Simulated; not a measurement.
# Dielectric response of MgSe (001) films, part 5 of 5

Wanted: ε of rocksalt MgSe (001) by finite fields on slabs, and the band edges against the vacuum where run.

Plane-wave DFT, PBE, built-in PAW (the session's first sound run).

So far. Step 27 (The bulk with HSE06): The gap is 2.67 eV. Step 28 (Band edges against the vacuum, levels HSE06): The program warns that the averaged potential varies by 0.29 eV in the slab's middle, which these edges carry as an error.

### 29. Varying the input

This step: plane-wave DFT, PBE, built-in PAW.

System of this step: MgSe (001), 3 units. The cell holds 6 atoms: 3 Mg and 3 Se. Cell: a = 3.861 Å, b = 3.861 Å, c = 23.460 Å, α = 90.0°, β = 90.0°, γ = 90.0°. It derives from MgSe (rocksalt MgSe). Vacuum lies along c.

A run with a changed input: it repeats the earlier run at 0.1 V/Å, 3 units with accuracy to high, scf.occupations.method from fixed to cold, scf.occupations.width to 0.005 and basis.ecutrho_ratio to 12.

Input file input.yaml:

```yaml
crystal:
  lattice:
    - [3.86080303, 0.0, 0.0]
    - [0.0, 3.86080303, 0.0]
    - [0.0, 0.0, 23.46]
  atoms:
    - { symbol: Mg, position: [0.5, 0.5, 0.3875931152] }
    - { symbol: Se, position: [0.0, 0.0, 0.3786343101] }
    - { symbol: Mg, position: [0.0, 0.0, 0.5000000116] }
    - { symbol: Se, position: [0.5, 0.5, 0.4999999863] }
    - { symbol: Mg, position: [0.5, 0.5, 0.6124069159] }
    - { symbol: Se, position: [0.0, 0.0, 0.6213656609] }
kpoints:
  mp_grid: { grid: [8, 8, 1] }
hamiltonian:
  xc: pbe
scf:
  occupations: { method: cold, width: 0.005 }
  convergence: { dr2_threshold: 1.0e-10 }
efield:
  axis: 3
  dipole_correction: true
  ramp_position: 0.9581
  ramp_width: 0.0838
  amplitude: 0.1
output:
  write_potential: true
  write_density: true
  volumetric_format: npy
accuracy: high
basis:
  ecutrho_ratio: 12
```

Run with:

```bash
dft run input.yaml --threads 4 --pin off --max-ram 8192MiB --backend cpu --events-out ev --progress --plain --runs-dir out
```

Numbers of over 12 decimals in the logs are rounded to 6 here.

Log:

```text
[...]
Crystal: 6 atoms, lattice volume = 349.690 Å³
Basis set: ecut = 420 eV, 6895 PW (Γ)
Bands: 47, of which v1, the nominal top of the filled ones, is band 39 counted from 1 (38 counted from 0)
Symmetry: 8 space group operations
k-points: 15 of 64
[...]
SCF iter   1: F=—  HF=-22186.693291 eV  |F-HF|=—  |Δ(HF+E_count)|=         —  Δρ=2.25e-2  dr2=3.76e0  ethr=3.10e-3  p=0.068 e·Å  D=3.54e-2 V/Å  ΔV_dip=-0.83 eV  dr2_dipole=5.18e-4  V_vac-E_F(+/−)=6.43/5.17 eV  ⟨swp⟩=10.8  Hψ=3399  notcnv=0  defer=2
[...]
SCF iter  11: F=-22185.492471 eV  HF=-22185.492471 eV  |F-HF|=6.91e-11  |Δ(HF+E_count)|=  2.47e-10  S|Δr|=    0.00e0  Δρ=1.56e-7  dr2=8.97e-11  ethr=1.00e-12  p=0.063 e·Å  D=3.25e-2 V/Å  ΔV_dip=-0.76 eV  dr2_dipole=1.33e-14  V_vac-E_F(+/−)=5.10/3.77 eV  ⟨swp⟩=13.7  Hψ=3422  notcnv=0
SCF 1 converged in 11 iterations: F = -22185.492471 eV  dr2 = 8.97e-11
[...]
SCF converged after 11 iterations
[...]
Free energy (F): -22185.492471 eV
[...]
Internal energy: -22185.492471 eV  (E = F + TS)
E sigma→0 (E₀):  -22185.492471 eV
Fermi energy:    0.062788 eV
Step filling:    the computed levels leave a gap of 1.8678 eV = 373.6 smearing widths at the electron count; against every level under it full and every level over it empty, smearing changes F+E_penalty+E_count by +0.00e0 meV and its σ→0 estimate by +0.00e0 meV
Dipole field:    D = 0.032492 V/Å  (p = 0.062792 e·Å, saw-weighted, corrected)
Work function:   not extracted (applied field tilts the vacuum); planar V_es + V_field profile in the machine report
[...]
--- Band table (eV; the first three rows and the last of 15) ---
  k-point 0: bands = [... 35 lower, -1.3742, -1.3742, -0.9335, -0.9335, 1.3630, 2.0702, 2.4082, 3.6593, ... 4 higher]
  k-point 1: bands = [... 35 lower, -1.5698, -1.3160, -1.0967, -0.9116, 2.0113, 2.5014, 2.6531, 4.0090, ... 4 higher]
  k-point 2: bands = [... 35 lower, -1.6487, -1.1957, -1.1666, -0.8746, 2.8032, 2.8861, 3.2886, 4.2727, ... 4 higher]
  k-point 14: bands = [... 35 lower, -2.9133, -2.9133, -2.0206, -1.4626, 0.9931, 1.9201, 2.4224, 3.9630, ... 4 higher]
```

Run time: 11 s. Hardware: 4 threads of Arm Neoverse V1, shared host; peak memory 1.3 GiB.

This step gave:

| Property | Result |
| --- | --- |
| gap on the k-mesh | 1.868 eV |
| dipole along the normal | 0.06279 e·Å |

| quantity | this run | earlier run | difference |
| --- | --- | --- | --- |
| dipole along the normal (e·Å) | 0.06279 | 0.06279 | -1.8e-6 |
| gap on the k-mesh (eV) | 1.868 | 1.868 | 3.4e-5 |

Nothing in the table moves by 0.01 in its unit (for the dipole 0.5 % and 5e-5 e·Å). The run took 11 SCF cycles against 12.

### 30. A changed input

Another changed input: it repeats the earlier run at 0.1 V/Å, 3 units with scf.occupations.method from fixed to fermi_dirac and scf.occupations.width to 0.005.

Edit input.yaml of step 29 so:

```diff
@@ -17,3 +17,3 @@
 scf:
-  occupations: { method: cold, width: 0.005 }
+  occupations: { method: fermi_dirac, width: 0.005 }
   convergence: { dr2_threshold: 1.0e-10 }
@@ -29,4 +29 @@
   volumetric_format: npy
-accuracy: high
-basis:
-  ecutrho_ratio: 12
```

Log:

```text
[...]
Crystal: 6 atoms, lattice volume = 349.690 Å³
Basis set: ecut = 420 eV, 6895 PW (Γ)
Bands: 47, of which v1, the nominal top of the filled ones, is band 39 counted from 1 (38 counted from 0)
Symmetry: 8 space group operations
k-points: 15 of 64
[...]
SCF iter   1: F=—  HF=-22186.693377 eV  |F-HF|=—  |Δ(HF+E_count)|=         —  Δρ=2.25e-2  dr2=3.76e0  ethr=3.10e-3  p=0.069 e·Å  D=3.55e-2 V/Å  ΔV_dip=-0.83 eV  dr2_dipole=5.18e-4  V_vac-E_F(+/−)=6.42/5.17 eV  ⟨swp⟩=10.8  Hψ=3454  notcnv=0  defer=2
[...]
SCF iter  11: F=-22185.492429 eV  HF=-22185.492429 eV  |F-HF|=1.46e-11  |Δ(HF+E_count)|=  8.91e-10  Δρ=1.59e-7  dr2=9.18e-11  ethr=1.00e-12  p=0.063 e·Å  D=3.25e-2 V/Å  ΔV_dip=-0.76 eV  dr2_dipole=1.20e-14  V_vac-E_F(+/−)=5.09/3.77 eV  ⟨swp⟩=13.5  Hψ=3432  notcnv=0
SCF 1 converged in 11 iterations: F = -22185.492429 eV  dr2 = 9.18e-11
[...]
SCF converged after 11 iterations
Free energy (F): -22185.492429 eV
[...]
Internal energy: -22185.492429 eV  (E = F + TS)
E sigma→0 (E₀):  -22185.492429 eV
Fermi energy:    0.063223 eV
Dipole field:    D = 0.032493 V/Å  (p = 0.062793 e·Å, saw-weighted, corrected)
Work function:   not extracted (applied field tilts the vacuum); planar V_es + V_field profile in the machine report
[...]
--- Band table (eV; the first three rows and the last of 15) ---
  k-point 0: bands = [... 35 lower, -1.3742, -1.3742, -0.9335, -0.9335, 1.3630, 2.0701, 2.4083, 3.6593, ... 4 higher]
  k-point 1: bands = [... 35 lower, -1.5698, -1.3159, -1.0967, -0.9116, 2.0113, 2.5014, 2.6533, 4.0074, ... 4 higher]
  k-point 2: bands = [... 35 lower, -1.6487, -1.1957, -1.1666, -0.8746, 2.8032, 2.8862, 3.2887, 4.2724, ... 4 higher]
  k-point 14: bands = [... 35 lower, -2.9133, -2.9133, -2.0206, -1.4626, 0.9931, 1.9202, 2.4223, 3.9630, ... 4 higher]
```

The job ended after 9.7 s (4 threads; peak memory 0.78 GiB).

| quantity | this run | earlier run | difference |
| --- | --- | --- | --- |
| dipole along the normal (e·Å) | 0.06279 | 0.06279 | 3.9e-8 |
| gap on the k-mesh (eV) | 1.868 | 1.868 | 1.6e-7 |

Nothing in the table moves by 0.01 in its unit (for the dipole 0.5 % and 5e-5 e·Å). The run took 11 SCF cycles against 12.

### 31. What came out

| Quantity | Value |
| --- | --- |
| electronic ε from the thickness series | 6.45 |
| static ε from the thickness series | 16.8 |
| local electronic ε, middle of 8 units | 6.63 |
| ionisation energy, levels by PBE | 5.04 eV |
| electron affinity, levels by PBE | 3.22 eV |
| ionisation energy, levels by HSE06 | 5.61 eV |
| electron affinity, levels by HSE06 | 2.94 eV |

What this shows: The films give an electronic ε of 6.45 and a static ε of 16.8. The slope of the series and the field inside the thickest film give 6.45 and 6.63, in agreement. Ions raise ε from 6.45 to 16.8. HSE06 levels deepen the valence edge by 0.58 eV on the same PBE surface dipole. The alignment warns that the averaged potential still varies by 0.29 eV in the slab's middle, which the band edges carry as an error. The in-plane lattice constants are held at typed bulk values. Semilocal functionals tend to overestimate the electronic ε a little.

[Logs are printed without paths, hosts, clocks, repeated set-up lines and the standing remarks that a program may print on its own settings, such as how far it seeks lower states.]

[Hosts, paths, dates, database ids (printed as entryN), source tags and the programs' standing remarks are cut or masked in the printed files.]

[Maps of the electrostatic potential energy from the program leave out the sawtooth potential of an applied field or a dipole correction, so their vacuum need not be flat; planar profiles and work functions include it.]
